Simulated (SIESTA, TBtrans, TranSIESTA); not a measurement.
## Green-function transport: 5 layers of LiF(001) between Ag(100) leads

Aim: the current through 5 layers of LiF(001) between Ag(100) leads as the bias grows, with the potential solved under bias. The current runs along the third cell vector; the first and last atoms are layers of the leads.

Method: PBEsol, numerical atomic orbitals (SZP), PseudoDojo norm-conserving files converted to PSML; Green functions with half-infinite leads, in the first sound run; inputs show where later runs differ, in SIESTA 5.4.2, TranSIESTA 5.4.2 and TBtrans 5.4.2.

## (1) The starting structure

The cell holds 23 atoms: 13 Ag, 5 F and 5 Li. Cell: a = 2.934 Å, b = 2.934 Å, c = 38.500 Å, α = 90.0°, β = 90.0°, γ = 90.0°. Regions: left electrode layer, 4 atoms (4 Ag); scattering region, 15 atoms (5 Ag, 5 F and 5 Li); right electrode layer, 4 atoms (4 Ag). The structure's axis is c.

As a file:

```xyz
23
Lattice="2.9345 0.0000 0.0000 0.0000 2.9345 0.0000 0.0000 0.0000 38.5000" Properties=species:S:1:pos:R:3 pbc="T T T"
Ag    0.0000    0.0000    1.0375
Ag    1.4672    1.4672    3.1125
Ag    0.0000    0.0000    5.1875
Ag    1.4672    1.4672    7.2625
Ag    0.0000    0.0000    9.3375
Ag    1.4672    1.4672   11.4125
F     1.4672    1.4672   14.1125
Li    0.0000    0.0000   14.1125
F     0.0000    0.0000   16.1625
Li    1.4672    1.4672   16.1625
F     1.4672    1.4672   18.2125
Li    0.0000    0.0000   18.2125
F     0.0000    0.0000   20.2625
Li    1.4672    1.4672   20.2625
F     1.4672    1.4672   22.3125
Li    0.0000    0.0000   22.3125
Ag    1.4672    1.4672   25.0125
Ag    0.0000    0.0000   27.0875
Ag    1.4672    1.4672   29.1625
Ag    0.0000    0.0000   31.2375
Ag    1.4672    1.4672   33.3125
Ag    0.0000    0.0000   35.3875
Ag    1.4672    1.4672   37.4625
```

## (2) One principal layer of the lead

The half-infinite leads enter through self-energies, which come from the Hamiltonian of one bulk principal layer. This run also gives the lead's Fermi level, to which the junction is matched.

ELEC.fdf reads:

```
SystemLabel ELEC
NumberOfAtoms 4
NumberOfSpecies 3
%block ChemicalSpeciesLabel
  1 47 Ag
  2 9 F
  3 3 Li
%endblock ChemicalSpeciesLabel
LatticeConstant 1.0 Ang
%block LatticeVectors
  2.934493 0.000000 0.000000
  0.000000 2.934493 0.000000
  0.000000 0.000000 8.300000
%endblock LatticeVectors
AtomicCoordinatesFormat Ang
%block AtomicCoordinatesAndAtomicSpecies
  0.000000 0.000000 1.037500 1
  1.467247 1.467247 3.112500 1
  0.000000 0.000000 5.187500 1
  1.467247 1.467247 7.262500 1
%endblock AtomicCoordinatesAndAtomicSpecies
XC.Functional GGA
XC.Authors PBEsol
PAO.BasisSize SZP
PAO.EnergyShift 0.01 Ry
PAO.SplitNorm 0.15
Mesh.Cutoff 300 Ry
ElectronicTemperature 300 K
Spin non-polarized
MaxSCFIterations 200
SCF.MustConverge true
SCF.DM.Tolerance 0.0001
SCF.H.Tolerance 0.001 eV
SCF.Mixer.Method Pulay
SCF.Mixer.Weight 0.05
SCF.Mixer.History 10
WriteMullikenPop 1
PAO.Polarization.NonPerturbative true
%block kgrid.MonkhorstPack
  10 0 0 0.0
  0 10 0 0.0
  0 0 12 0.0
%endblock kgrid.MonkhorstPack
Diag.ParallelOverK true
TS.HS.Save true
TS.DE.Save true
```

The run is started by

```console
$ OMP_NUM_THREADS=1 mpirun -n 8 siesta ELEC.fdf > main.lead.out
```

The log of the run:

```text
[set-up: chosen lines alone; mixer, timer, moment and ruler lines and repeats of a warning are left out throughout]
                           *  WELCOME TO SIESTA  *
reinit: Reading from file ELEC.fdf
reinit: System Label: ELEC
Semicore shell(s) with  8 electrons included in the valence for Ag
Semicore shell(s) with  2 electrons included in the valence for Li
%block PAO.Basis                 # Define Basis set
# WARNING: This information might be incomplete!
Ag                    5                    # Species label, number of l-shells
 n=4   0   1                         # n, l, Nzeta
   2.481
   1.000
 n=5   0   1                         # n, l, Nzeta
   6.830
   1.000
 n=4   1   1                         # n, l, Nzeta
   2.799
   1.000
 n=5   1   1                         # n, l, Nzeta
   6.830
   1.000
 n=4   2   1                         # n, l, Nzeta
   4.369
   1.000
F                     3                    # Species label, number of l-shells
 n=2   0   1                         # n, l, Nzeta
   3.215
   1.000
 n=2   1   1                         # n, l, Nzeta
   3.921
   1.000
 n=3   2   1                         # n, l, Nzeta
   3.921
   1.000
Li                    3                    # Species label, number of l-shells
 n=1   0   1                         # n, l, Nzeta
   2.452
   1.000
 n=2   0   1                         # n, l, Nzeta
   8.986
   1.000
 n=2   1   1                         # n, l, Nzeta
   8.986
   1.000
%endblock PAO.Basis
siesta: System type = bulk
initatomlists: Number of atoms, orbitals, and projectors:      4    52    72
redata: Spin configuration                          = none
redata: Mesh Cutoff                                 =   300.0000 Ry
redata: Max. number of SCF Iter                     =      200
Total number of electrons:    76.000000
siesta: k-grid: Number of k-points = 660
Attempting to read DM from file... Failed...
InitMesh: MESH = 32 x 32 x 90 = 92160
InitMesh: Mesh cutoff (required, used) =   300.000   324.961 Ry
[...]
iscf     Eharris(eV)        E_KS(eV)     FreeEng(eV)     dDmax    Ef(eV) dHmax(eV)
   scf:    1   -16827.939800   -16845.892218   -16845.895924  0.660674 -0.408066 10.405239
   scf:    2   -16849.105357   -16847.520551   -16847.523740  0.027734 -0.658235  9.374769
   scf:    3   -16857.981258   -16854.162965   -16854.166367  0.183958 -2.233886  0.504835
   scf:    4   -16854.065464   -16854.134060   -16854.137043  0.017749 -2.393175  0.693257
   scf:    5   -16854.172857   -16854.154164   -16854.157307  0.003360 -2.398255  0.517179
   scf:    6   -16854.177199   -16854.172844   -16854.176225  0.010736 -2.340909  0.143624
mix: Pulay -- inversion failed, > SVD [rank/size] 4 / 5
   scf:    7   -16854.173126   -16854.172986   -16854.176366  0.000104 -2.341752  0.137093
   scf:    8   -16854.173514   -16854.173253   -16854.176631  0.000211 -2.342838  0.124735
   scf:    9   -16854.173731   -16854.173495   -16854.176870  0.000210 -2.343916  0.112392
   scf:   10   -16854.173913   -16854.173706   -16854.177080  0.000205 -2.344965  0.100363
   scf:   11   -16854.174062   -16854.173886   -16854.177258  0.000196 -2.345966  0.088866
   scf:   12   -16854.174710   -16854.174322   -16854.177686  0.000633 -2.348659  0.052059
   scf:   13   -16854.174691   -16854.174551   -16854.177902  0.000861 -2.353611  0.000577
   scf:   14   -16854.174552   -16854.174551   -16854.177902  0.000010 -2.353674  0.000029
SCF Convergence by DM+H criterion
max |DM_out - DM_in|         :     0.0000095513
max |H_out - H_in|      (eV) :     0.0000285374
SCF cycle converged after 14 iterations
[...]
siesta: E_KS(eV) =           -16854.1746
[...]
Max    0.001988    constrained
[...]
siesta: Final energy (eV):
siesta:  Band Struct. =   -2435.458910
siesta:       Kinetic =    5729.937254
siesta:       Hartree =    3941.883149
siesta:         Edftu =       0.000000
siesta:       Eso     =       0.000000
siesta:    Ext. field =       0.000000
siesta:         Exch. =   -2347.918849
siesta:         Corr. =    -150.363070
siesta:     Bulk bias =       0.000000
siesta:   Exch.-corr. =   -2498.281919
siesta:  Ion-electron =  -13950.761364
siesta:       Ion-ion =  -10076.951672
siesta:       Ekinion =       0.000000
siesta: D3 dispersion =       0.000000
siesta:         Total =  -16854.174551
siesta:         Fermi =      -2.353674
[...]
WARNING: BASIS_ENTHALPY and BASIS_HARRIS_ENTHALPY files are deprecated. They will be removed in future releases.
[...]
Mulliken Atomic Populations:
Atom #   charge [q] valence [e]  Species
     1    -0.000000   19.000000  Ag
     2     0.000000   19.000000  Ag
     3    -0.000000   19.000000  Ag
     4     0.000000   19.000000  Ag
--------------------
 Total    -0.000000
[...]
Job completed
Job completed
```

Elapsed: 6.6 s, on 8 MPI ranks of AMD EPYC 7B13 (Zen 3), shared host; peak memory 1.4 GiB.

This step gave:

| Item | Value |
| --- | --- |
| free energy | -16854.1779 eV |
| Fermi energy | -2.354 eV |
| orbitals | 52 |
| largest coupling past the next principal layer | 0 eV |

SIESTA lists orbital radii in bohr. The longest on the lead's atoms, 6.83 bohr, is 3.61 Å, so two such orbitals overlap up to 7.23 Å; the nearest atoms of layers two apart are 10.58 Å apart. The projectors of the pseudopotentials let the Hamiltonian reach a little farther than the overlap.

The open system couples each principal layer to its neighbours alone. The stored Hamiltonian has no element past the next layer.

(Part 1 of 6 ends here.)

[Logs are printed without paths, hosts, clocks, repeated set-up lines and the standing remarks that a program may print on its own settings, such as how far it seeks lower states.]

[Hosts, paths, dates, database ids (printed as entryN), source tags and the programs' standing remarks are cut or masked in the printed files.]

[The hand estimate by Mott's formula is printed only where it lies within 25 % of the full integral.]
